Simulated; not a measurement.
# Calculated records

```
! title: I(V) of Pd(111) + 1 layer Al(111) / 5.0 Å vacuum / Pd(111)
! method: plane-wave DFT, PBE, PAW files; density and current solved under bias between two reservoirs (Landauer), atoms on ideal sites; PAW set soft_1 (and 1 further level or step)
! program: unnamed code
! settings of one run: cutoff 420 eV, 8×8×1 k-mesh, Fermi-Dirac occupations, smearing width 0.1 eV, lead face Pd(111), overlayer Al(111), overlayer layers 1, gap 5 A, plane to plane, PAW set soft 1
! cost: 1 run, 10 min in all on 4 threads of Intel Xeon Platinum 8488C (Sapphire Rapids), shared host (the runs of this entry)
! notes: The program’s warnings: xc potential rough in thin density. On every other k-point the current differs by up to 8.8 % (at -0.5 V), a sign, though no proof, that the mesh serves.
! conductance at 0 V: 4.1e13 S/m²
! current density at -1 V: -5.37e13 A/m²
! current density at -0.5 V: -2.53e13 A/m²
! current density at 0.5 V: 2.02e13 A/m²
! current density at 1 V: 4.16e13 A/m²
! voltage drop at 1 V: 0.989 V
CELL_PARAMETERS angstrom
2.75050 0.00000 0.00000
-1.37525 2.38201 0.00000
0.00000 0.00000 66.30394
ATOMIC_POSITIONS crystal
Pd 0.00000 0.00000 0.10557
Pd 0.33333 0.66667 0.13945
Pd 0.66667 0.33333 0.17332
Pd 0.00000 0.00000 0.20719
Pd 0.33333 0.66667 0.24106
Pd 0.66667 0.33333 0.27493
Pd 0.00000 0.00000 0.30880
Pd 0.33333 0.66667 0.34267
Pd 0.66667 0.33333 0.37654
Pd 0.00000 0.00000 0.41041
Pd 0.33333 0.66667 0.44428
Al 0.66667 0.33333 0.48031
Pd 0.33333 0.66667 0.55572
Pd 0.66667 0.33333 0.58959
Pd 0.00000 0.00000 0.62346
Pd 0.33333 0.66667 0.65733
Pd 0.66667 0.33333 0.69120
Pd 0.00000 0.00000 0.72507
Pd 0.33333 0.66667 0.75894
Pd 0.66667 0.33333 0.79281
Pd 0.00000 0.00000 0.82668
Pd 0.33333 0.66667 0.86055
Pd 0.66667 0.33333 0.89443
```

[Logs are printed without paths, hosts, clocks, repeated set-up lines and the standing remarks that a program may print on its own settings, such as how far it seeks lower states.]

[Hosts, paths, dates, database ids (printed as entryN), source tags and the programs' standing remarks are cut or masked in the printed files.]
